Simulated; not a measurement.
Entries from a set of simulations; values are calculated unless marked as measured. Some values are withheld and marked by numbers in brackets.

```xyz
9
Lattice="3.020 0.000 0.000 -1.510 2.616 0.000 0.000 0.000 29.520" Properties=species:S:1:pos:R:3 subject="Stack of TiGe2N4 under honeycomb AsN, shifted by a third of the diagonal in a perpendicular field" method="plane-wave DFT, PBE-D3(BJ), built-in PAW (and 1 further level or step)" program="unnamed code" settings_of_one_run="cutoff 420 eV, 18×18×1 k-mesh, smearing width 0.05 eV, 2 layers" cost="9 runs, 5.8 min in all on 4 threads of Arm Neoverse V2, shared host (the runs of this entry)" notes="The program’s warnings: xc potential rough in thin density. Semilocal functionals give gaps that are too small, and excitons are not included. Spin-orbit coupling is left out" gap_without_field="1.25 eV" ionisation_energy_upper_face="5.10 eV" electron_affinity_upper_face="3.85 eV" step_between_the_vacuum_levels="[1]" equivalent_conductor_thickness_atoms_held="11.6 Å"
N     0.000    0.000    9.000
Ge    0.000    1.744    9.631
N     0.000    1.744   11.507
Ti    0.000    0.000   12.656
N     0.000    1.744   13.804
Ge    0.000    1.744   15.679
N     0.000    0.000   16.308
N     0.000    0.000   19.586
As    1.510    0.872   20.520
```

**Question.** What are the withheld values?

[1] step between the vacuum levels (TiGe2N4 under honeycomb AsN, AB): -1.77 eV. The two faces differ: the vacuum level above lies 1.77 eV lower than the one below.

[Logs are printed without paths, hosts, clocks, repeated set-up lines and the standing remarks that a program may print on its own settings, such as how far it seeks lower states.]

[Hosts, paths, dates, database ids (printed as entryN), source tags and the programs' standing remarks are cut or masked in the printed files.]

[Maps of the electrostatic potential energy from the program leave out the sawtooth potential of an applied field or a dipole correction, so their vacuum need not be flat; planar profiles and work functions include it.]
